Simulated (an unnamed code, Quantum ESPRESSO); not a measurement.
# Rh(100), 5 layers, one monolayer of N on hollow sites: vacuum level and surface dipole, part 3 of 5

Aim: the work function of each face of Rh(100), 5 layers, one monolayer of N on hollow sites, and how it moves with functional, pseudopotentials and boundary condition.

Quantum ESPRESSO 7.5; plane-wave DFT, PBE, GBRV ultrasoft pseudopotentials; geometry and cross-check by the unnamed code with PAW datasets.

So far. Step 4 (Ground state: open boundaries by the effective …): The run needed 49 iterations to bring the estimated error under 1e-07 Ry; the largest force on any atom, held or free, is 0.47 eV/Å.

## Step 5: Ground state: PBE, SSSP efficiency

Next, another level on the same atoms.

Level of this step: plane-wave DFT, PBE, SSSP efficiency pseudopotentials (Quantum ESPRESSO 7.5).

Input file sssp-pbe.in:

```
&control
  prefix = 'sssp-pbe'
  outdir = './out'
  pseudo_dir = './pseudo'
  calculation = 'scf'
  tprnfor = .true.
/
&system
  ibrav = 0
  nat = 6
  ntyp = 2
  ecutwfc = 45
  ecutrho = 360
  occupations = 'smearing'
  smearing = 'mv'
  degauss = 0.02
  assume_isolated = 'esm'
  esm_bc = 'bc1'
/
&electrons
  conv_thr = 1e-07
  mixing_beta = 0.4
  electron_maxstep = 120
  mixing_mode = 'local-TF'
/
ATOMIC_SPECIES
  Rh  102.9055  Rh_ONCV_PBE-1.0.oncvpsp.upf
  N   14.0070  N.pbe-n-radius_5.UPF
CELL_PARAMETERS angstrom
  2.68700576850000 0.00000000000000 0.00000000000000
  0.00000000000000 2.68700576850000 0.00000000000000
  0.00000000000000 0.00000000000000 26.60000000000000
ATOMIC_POSITIONS crystal
  Rh  0.000000000000 0.000000000000 -0.162910081444
  Rh  0.500000000000 0.500000000000 -0.091481510044
  Rh  0.000000000000 0.000000000000 -0.020052938644
  Rh  0.500000000000 0.500000000000 0.051567044771
  Rh  -0.000000000000 0.000000000000 0.132504315031
  N   0.500000000000 0.500000000000 0.162910081444
K_POINTS automatic
  10 10 1 0 0 0
```

Run with:

```console
$ OMP_NUM_THREADS=1 mpirun -n 4 pw.x -nk 4 -in sssp-pbe.in > sssp-pbe.out
```

The log of the run:

```text
[banner, memory and clock lines left out]
Program PWSCF v.7.5 starts
[citation notice left out]

[...]
Message from routine setup:
[...]
bravais-lattice index     =            0
     lattice parameter (alat)  =       5.0777  a.u.
     unit-cell volume          =    1296.0311 (a.u.)^3
     number of atoms/cell      =            6
     number of atomic types    =            2
     number of electrons       =        90.00
     number of Kohn-Sham states=           54
     kinetic-energy cutoff     =      45.0000  Ry
     charge density cutoff     =     360.0000  Ry
     scf convergence threshold =      1.0E-07
     mixing beta               =       0.4000
     number of iterations used =            8  local-TF  mixing
     Exchange-correlation= PBE
                           (   1   4   3   4   0   0   0)

     Effective Screening Medium Method
     Boundary Conditions: Vacuum-Slab-Vacuum
     total charge in unit cell        =   0.0000
     grid points for fit at edges     =        4

[...]
PseudoPot. # 1 for Rh read from file:
     ./pseudo/Rh_ONCV_PBE-1.0.oncvpsp.upf
     Pseudo is Norm-conserving, Zval = 17.0
     Generated using ONCVPSP code by D. R. Hamann
     Using radial grid of 1442 points,  6 beta functions with:
                l(1) =   0
                l(2) =   0
                l(3) =   1
                l(4) =   1
                l(5) =   2
                l(6) =   2

     PseudoPot. # 2 for N  read from file:
     ./pseudo/N.pbe-n-radius_5.UPF
     Pseudo is Ultrasoft + core correction, Zval =  5.0
     Generated using "atomic" code by A. Dal Corso  v.5.1
     Using radial grid of 1085 points,  4 beta functions with:
                l(1) =   0
                l(2) =   0
                l(3) =   1
                l(4) =   1
     Q(r) pseudized with 0 coefficients

     atomic species   valence    mass     pseudopotential
     Rh               17.00   102.90550     Rh( 1.00)
     N                 5.00    14.00700     N ( 1.00)

      8 Sym. Ops. (no inversion) found

[...]
number of k points=    21  Marzari-Vanderbilt smearing, width (Ry)=  0.0200
[...]
Dense  grid:   149771 G-vectors     FFT dimensions: (  32,  32, 320)

     Smooth grid:    52875 G-vectors     FFT dimensions: (  24,  24, 216)

     Initial potential from superposition of free atoms

     starting charge      89.9978, renormalised to      90.0000

     negative rho (up, down):  2.692E-05 0.000E+00
     Starting wfcs are   54 randomized atomic wfcs

     Self-consistent Calculation

     iteration #  1     ecut=    45.00 Ry     beta= 0.40
     Davidson diagonalization with overlap
     ethr =  1.00E-02,  avg # of iterations = 11.5

     total energy              =   -1104.11176972 Ry
     estimated scf accuracy    <       2.97560028 Ry

     iteration #  2     ecut=    45.00 Ry     beta= 0.40
[...]
total energy              =   -1104.30094928 Ry
     estimated scf accuracy    <       0.28121319 Ry

     iteration #  3     ecut=    45.00 Ry     beta= 0.40
[...]
c_bands:  1 eigenvalues not converged
[...]
total energy              =   -1104.61389656 Ry
     estimated scf accuracy    <       0.21833986 Ry

     iteration #  4     ecut=    45.00 Ry     beta= 0.40
[...]
total energy              =   -1104.59393469 Ry
     estimated scf accuracy    <       0.20805382 Ry

     iteration #  5     ecut=    45.00 Ry     beta= 0.40
[...]
total energy              =   -1104.56859005 Ry
     estimated scf accuracy    <       0.13489597 Ry

     iteration #  6     ecut=    45.00 Ry     beta= 0.40
[...]
total energy              =   -1104.58098638 Ry
     estimated scf accuracy    <       0.02581012 Ry

[...]
iteration # 35     ecut=    45.00 Ry     beta= 0.40
[...]
negative rho (up, down):  3.336E-05 0.000E+00

[...]
total energy              =   -1104.58792068 Ry
     estimated scf accuracy    <       0.00000038 Ry

     iteration # 36     ecut=    45.00 Ry     beta= 0.40
[...]
negative rho (up, down):  3.041E-05 0.000E+00

[...]
total energy              =   -1104.58791989 Ry
     estimated scf accuracy    <       0.00000017 Ry

     iteration # 37     ecut=    45.00 Ry     beta= 0.40
[...]
negative rho (up, down):  3.051E-05 0.000E+00

[...]
total energy              =   -1104.58791716 Ry
     estimated scf accuracy    <       0.00000015 Ry

     iteration # 38     ecut=    45.00 Ry     beta= 0.40
[...]
negative rho (up, down):  3.368E-05 0.000E+00

[...]
End of self-consistent calculation

          k = 0.0000 0.0000 0.0000 (  6667 PWs)   bands (ev):

   -85.2396 -84.5404 -84.4583 -84.1400 -83.8682 -53.0770 -53.0770 -52.8387
   -52.5804 -52.2710 -52.2352 -52.2352 -52.0960 -52.0960 -51.9325 -51.7951
   -51.7951 -51.5934 -51.5601 -51.5601 -21.8476 -12.9454 -11.8372 -11.5965
   -11.5088 -11.4899 -11.1898 -10.6972 -10.3602  -9.4394  -9.3405  -9.3405
    -8.8413  -8.2969  -8.2969  -8.1183  -7.2692  -7.2692  -7.2417  -7.2176
    -6.8389  -6.3965  -6.0638  -6.0638  -5.8412  -5.7020  -5.2854  -5.0556
    -5.0556  -5.0225  -4.2506  -4.2506  -3.9039  -3.0602

          k = 0.0000 0.1000 0.0000 (  6643 PWs)   bands (ev):

   -85.2358 -84.5348 -84.4561 -84.1368 -83.8648 -53.1190 -53.0729 -52.8335
   -52.5713 -52.3266 -52.2282 -52.2171 -52.1425 -52.0949 -51.9284 -51.8293
   -51.7931 -51.5982 -51.5876 -51.5577 -21.7133 -12.7095 -11.7963 -11.4431
   -11.3933 -11.3417 -11.0164 -10.5469 -10.1932  -9.4870  -9.4606  -9.2700
    -8.7188  -8.4615  -8.2784  -8.2030  -7.6793  -7.4555  -7.1882  -7.1109
    -6.7633  -6.5342  -6.4123  -6.3575  -5.8510  -5.5859  -5.5718  -5.1796
    -5.0674  -4.8734  -4.4451  -3.9850  -3.5654  -2.2011

[...]
the Fermi energy is    -5.6213 ev

!    total energy              =   -1104.58792021 Ry
     estimated scf accuracy    <       0.00000004 Ry
     smearing contrib. (-TS)   =      -0.00013749 Ry
     internal energy E=F+TS    =   -1104.58778272 Ry

     The total energy is F=E-TS. E is the sum of the following terms:
     one-electron contribution =   24954.29724436 Ry
     hartree contribution      =  -12507.87305782 Ry
     xc contribution           =    -114.98230387 Ry
     ewald contribution        =  -13436.02966540 Ry

     convergence has been achieved in  38 iterations

     negative rho (up, down):  3.368E-05 0.000E+00

     Forces acting on atoms (cartesian axes, Ry/au):

     atom    1 type  1   force =     0.00000000    0.00000000    0.00994871
     atom    2 type  1   force =     0.00000000    0.00000000   -0.01795065
     atom    3 type  1   force =     0.00000000    0.00000000    0.00791086
     atom    4 type  1   force =     0.00000000    0.00000000    0.00055481
     atom    5 type  1   force =     0.00000000    0.00000000   -0.00227767
     atom    6 type  2   force =     0.00000000    0.00000000    0.00162313

     Total force =     0.022179     Total SCF correction =     0.001521

[...]
```

This step gave:

| Property | Result |
| --- | --- |
| free energy | -15028.6843 eV |
| Fermi energy | -5.621 eV |
| vacuum line at the lower end of the cell, over the Fermi level | 5.071 eV |
| vacuum line at the upper end of the cell, over the Fermi level | 6.172 eV |

The potential energy, planar mean oscillates, so the rows of the table below give means over windows of 1.92 Å about each position, cut where the curve ends. Its maxima inside the range that stand out by 2 % of the span (Å: eV): -3.4: -2.84, -1.5: -3.13, 0.4: -2.96, 2.4: -0.888. Its minima: -4.3: -28.2, -2.4: -28.5, -0.5: -28.5, 1.3: -28.2, 3.6: -30.6.

Electrostatic potential energy of an electron; zero at the Fermi level. The potential energy, planar mean by z; means over each step:

```tsv
z (Å)	potential energy, planar mean (eV)
-12.34	5.07
-10.42	5.07
-8.50	5.07
-6.58	4.70
-4.66	-12.4
-2.74	-14.2
-0.82	-14.3
1.10	-14.0
3.02	-14.2
4.94	-3.01
6.86	6.15
8.78	6.17
10.70	6.17
12.62	6.17
```

The upper face goes from 6.185 eV (PBE, GBRV) to 6.172 eV, a change of -0.013 eV.

## Step 6: Self-consistent run: PBEsol, GBRV ultrasoft

Level of this step: plane-wave DFT, PBEsol, GBRV ultrasoft pseudopotentials (Quantum ESPRESSO 7.5).

gbrv-pbesol.in is the input of step 5 with these lines changed:

```diff
@@ -1,3 +1,3 @@
 &control
-  prefix = 'sssp-pbe'
+  prefix = 'gbrv-pbesol'
   outdir = './out'
@@ -11,4 +11,4 @@
   ntyp = 2
-  ecutwfc = 45
-  ecutrho = 360
+  ecutwfc = 40
+  ecutrho = 200
   occupations = 'smearing'
@@ -26,4 +26,4 @@
 ATOMIC_SPECIES
-  Rh  102.9055  Rh_ONCV_PBE-1.0.oncvpsp.upf
-  N   14.0070  N.pbe-n-radius_5.UPF
+  Rh  102.9055  rh_pbesol_v1.4.uspp.F.UPF
+  N   14.0070  n_pbesol_v1.2.uspp.F.UPF
 CELL_PARAMETERS angstrom
```

Run with:

```console
$ OMP_NUM_THREADS=1 mpirun -n 4 pw.x -nk 4 -in gbrv-pbesol.in > gbrv-pbesol.out
```

The log of the run:

```text
[banner, memory and clock lines left out]
Program PWSCF v.7.5 starts
[citation notice left out]

[...]
Message from routine setup:
[...]
bravais-lattice index     =            0
     lattice parameter (alat)  =       5.0777  a.u.
     unit-cell volume          =    1296.0311 (a.u.)^3
     number of atoms/cell      =            6
     number of atomic types    =            2
     number of electrons       =        80.00
     number of Kohn-Sham states=           48
     kinetic-energy cutoff     =      40.0000  Ry
     charge density cutoff     =     200.0000  Ry
     scf convergence threshold =      1.0E-07
     mixing beta               =       0.4000
     number of iterations used =            8  local-TF  mixing
     Exchange-correlation= SLA  PW   PSX  PSC
                           (   1   4  10   8   0   0   0)

     Effective Screening Medium Method
     Boundary Conditions: Vacuum-Slab-Vacuum
     total charge in unit cell        =   0.0000
     grid points for fit at edges     =        4

[...]
PseudoPot. # 1 for Rh read from file:
     ./pseudo/rh_pbesol_v1.4.uspp.F.UPF
     Pseudo is Ultrasoft + core correction, Zval = 15.0
     Generated by new atomic code, or converted to UPF format
     Using radial grid of  969 points,  7 beta functions with:
                l(1) =   0
                l(2) =   0
                l(3) =   1
                l(4) =   1
                l(5) =   2
                l(6) =   2
                l(7) =   2
     Q(r) pseudized with  8 coefficients,  rinner =    1.200   1.200   1.200
                                                       1.200   1.200

     PseudoPot. # 2 for N  read from file:
     ./pseudo/n_pbesol_v1.2.uspp.F.UPF
     Pseudo is Ultrasoft + core correction, Zval =  5.0
     Generated by new atomic code, or converted to UPF format
     Using radial grid of  729 points,  4 beta functions with:
                l(1) =   0
                l(2) =   0
                l(3) =   1
                l(4) =   1
     Q(r) pseudized with  8 coefficients,  rinner =    0.900   0.900   0.900

     atomic species   valence    mass     pseudopotential
     Rh               15.00   102.90550     Rh( 1.00)
     N                 5.00    14.00700     N ( 1.00)

      8 Sym. Ops. (no inversion) found

[...]
number of k points=    21  Marzari-Vanderbilt smearing, width (Ry)=  0.0200
[...]
Dense  grid:    62047 G-vectors     FFT dimensions: (  24,  24, 240)

     Smooth grid:    44311 G-vectors     FFT dimensions: (  24,  24, 216)

     Initial potential from superposition of free atoms

     starting charge      77.4995, renormalised to      80.0000

     negative rho (up, down):  2.760E-01 0.000E+00
     Starting wfcs are   64 randomized atomic wfcs

     Self-consistent Calculation

     iteration #  1     ecut=    40.00 Ry     beta= 0.40
     Davidson diagonalization with overlap
     ethr =  1.00E-02,  avg # of iterations =  6.0

     negative rho (up, down):  3.077E-01 0.000E+00

     total energy              =    -874.44556634 Ry
     estimated scf accuracy    <     370.16518568 Ry

     iteration #  2     ecut=    40.00 Ry     beta= 0.40
[...]
negative rho (up, down):  3.221E-01 0.000E+00

[...]
total energy              =    -873.10872140 Ry
     estimated scf accuracy    <      80.12842110 Ry

     iteration #  3     ecut=    40.00 Ry     beta= 0.40
[...]
negative rho (up, down):  3.199E-01 0.000E+00

[...]
total energy              =    -875.14637548 Ry
     estimated scf accuracy    <      12.28415635 Ry

     iteration #  4     ecut=    40.00 Ry     beta= 0.40
[...]
negative rho (up, down):  3.192E-01 0.000E+00

[...]
total energy              =    -875.22449969 Ry
     estimated scf accuracy    <       2.15128371 Ry

     iteration #  5     ecut=    40.00 Ry     beta= 0.40
[...]
negative rho (up, down):  3.171E-01 0.000E+00

[...]
total energy              =    -875.88266080 Ry
     estimated scf accuracy    <      13.89776916 Ry

     iteration #  6     ecut=    40.00 Ry     beta= 0.40
[...]
negative rho (up, down):  3.169E-01 0.000E+00

[...]
total energy              =    -875.77074435 Ry
     estimated scf accuracy    <       4.47203621 Ry

[...]
iteration # 48     ecut=    40.00 Ry     beta= 0.40
[...]
negative rho (up, down):  2.866E-01 0.000E+00

[...]
total energy              =    -875.64846462 Ry
     estimated scf accuracy    <       0.00000065 Ry

     iteration # 49     ecut=    40.00 Ry     beta= 0.40
[...]
negative rho (up, down):  2.866E-01 0.000E+00

[...]
total energy              =    -875.64849594 Ry
     estimated scf accuracy    <       0.00000747 Ry

     iteration # 50     ecut=    40.00 Ry     beta= 0.40
[...]
negative rho (up, down):  2.866E-01 0.000E+00

[...]
total energy              =    -875.64847724 Ry
     estimated scf accuracy    <       0.00000311 Ry

     iteration # 51     ecut=    40.00 Ry     beta= 0.40
[...]
negative rho (up, down):  2.866E-01 0.000E+00

[...]
End of self-consistent calculation

          k = 0.0000 0.0000 0.0000 (  5501 PWs)   bands (ev):

   -53.1595 -53.1595 -52.9224 -52.6573 -52.3440 -52.3105 -52.3105 -52.1691
   -52.1691 -51.9959 -51.8632 -51.8632 -51.6481 -51.6207 -51.6207 -21.9693
   -13.2149 -12.0309 -11.8194 -11.6827 -11.6700 -11.3511 -10.8956 -10.5156
    -9.5881  -9.4891  -9.4891  -8.9836  -8.4353  -8.4353  -8.2954  -7.3982
    -7.3982  -7.3727  -7.3637  -6.9559  -6.5116  -6.1811  -6.1811  -5.9496
    -5.8865  -5.3874  -5.1625  -5.1625  -5.1210  -4.3608  -4.3608  -4.0455

          k = 0.0000 0.1000 0.0000 (  5505 PWs)   bands (ev):

   -53.2021 -53.1553 -52.9171 -52.6482 -52.4016 -52.3035 -52.2912 -52.2156
   -52.1679 -51.9919 -51.8979 -51.8612 -51.6582 -51.6432 -51.6183 -21.8311
   -12.9766 -11.9831 -11.6551 -11.5877 -11.5175 -11.1791 -10.7398 -10.3543
    -9.6348  -9.6145  -9.4199  -8.8621  -8.6084  -8.4168  -8.3607  -7.8162
    -7.5885  -7.3179  -7.2593  -6.8832  -6.6784  -6.5281  -6.4740  -5.9813
    -5.6931  -5.6801  -5.2809  -5.2090  -4.9748  -4.5627  -4.0937  -3.6979

[...]
the Fermi energy is    -5.7357 ev

!    total energy              =    -875.64846129 Ry
     estimated scf accuracy    <       0.00000003 Ry
     smearing contrib. (-TS)   =      -0.00024145 Ry
     internal energy E=F+TS    =    -875.64821984 Ry

     The total energy is F=E-TS. E is the sum of the following terms:
     one-electron contribution =   19892.38087573 Ry
     hartree contribution      =   -9952.34227729 Ry
     xc contribution           =    -153.83267605 Ry
     ewald contribution        =  -10661.85414224 Ry

     convergence has been achieved in  51 iterations

     negative rho (up, down):  2.866E-01 0.000E+00

     Forces acting on atoms (cartesian axes, Ry/au):

     atom    1 type  1   force =     0.00000000    0.00000000    0.02914925
     atom    2 type  1   force =     0.00000000    0.00000000   -0.01904758
     atom    3 type  1   force =     0.00000000    0.00000000    0.00843643
     atom    4 type  1   force =     0.00000000    0.00000000   -0.00363998
     atom    5 type  1   force =     0.00000000    0.00000000   -0.00418191
     atom    6 type  2   force =     0.00000000    0.00000000   -0.01066239

     Total force =     0.037790     Total SCF correction =     0.001883

[...]
```

Numbers from this step:

```
free energy                                                    : -11913.8042 eV
Fermi energy                                                   : -5.736 eV
vacuum line at the lower end of the cell, over the Fermi level : 5.220 eV
vacuum line at the upper end of the cell, over the Fermi level : 6.251 eV
```

Electrostatic potential energy of an electron; zero at the Fermi level. Table of potential energy, planar mean by z:

```tsv
z (Å)	potential energy, planar mean (eV)
-13.0	5.22
-12.5	5.22
-12.0	5.22
-11.5	5.22
-11.0	5.22
-10.5	5.22
-10.0	5.22
-9.5	5.22
-9.0	5.22
-8.5	5.22
-8.0	5.22
-7.5	5.21
-7.0	5.17
-6.5	5.04
-6.0	4.55
-5.5	2.69
-5.0	-4.94
-4.5	-14.6
-4.0	-12.4
-3.5	-3.51
-3.0	-8.11
-2.5	-15.7
-2.0	-10.9
-1.5	-3.31
-1.0	-10.4
-0.5	-15.9
0.0	-8.91
0.5	-3.42
1.0	-11.9
1.5	-15.1
2.0	-6.46
2.5	-0.918
3.0	-9.62
3.5	-17.9
4.0	-17.8
4.5	-10.2
5.0	2.87
5.5	5.70
6.0	6.16
6.5	6.23
7.0	6.25
7.5	6.25
8.0	6.25
8.5	6.25
9.0	6.25
9.5	6.25
10.0	6.25
10.5	6.25
11.0	6.25
11.5	6.25
12.0	6.25
12.5	6.25
13.0	6.25
```

The upper face goes from 6.185 eV (PBE, GBRV) to 6.251 eV, a change of +0.066 eV.

(Part 3 of 5 ends here.)

[Logs are printed without paths, hosts, clocks, repeated set-up lines and the standing remarks that a program may print on its own settings, such as how far it seeks lower states.]

[Hosts, paths, dates, database ids (printed as entryN), source tags and the programs' standing remarks are cut or masked in the printed files.]

[Maps of the electrostatic potential energy from the unnamed code leave out the sawtooth potential of an applied field or a dipole correction, so their vacuum need not be flat; planar profiles and work functions include it.]
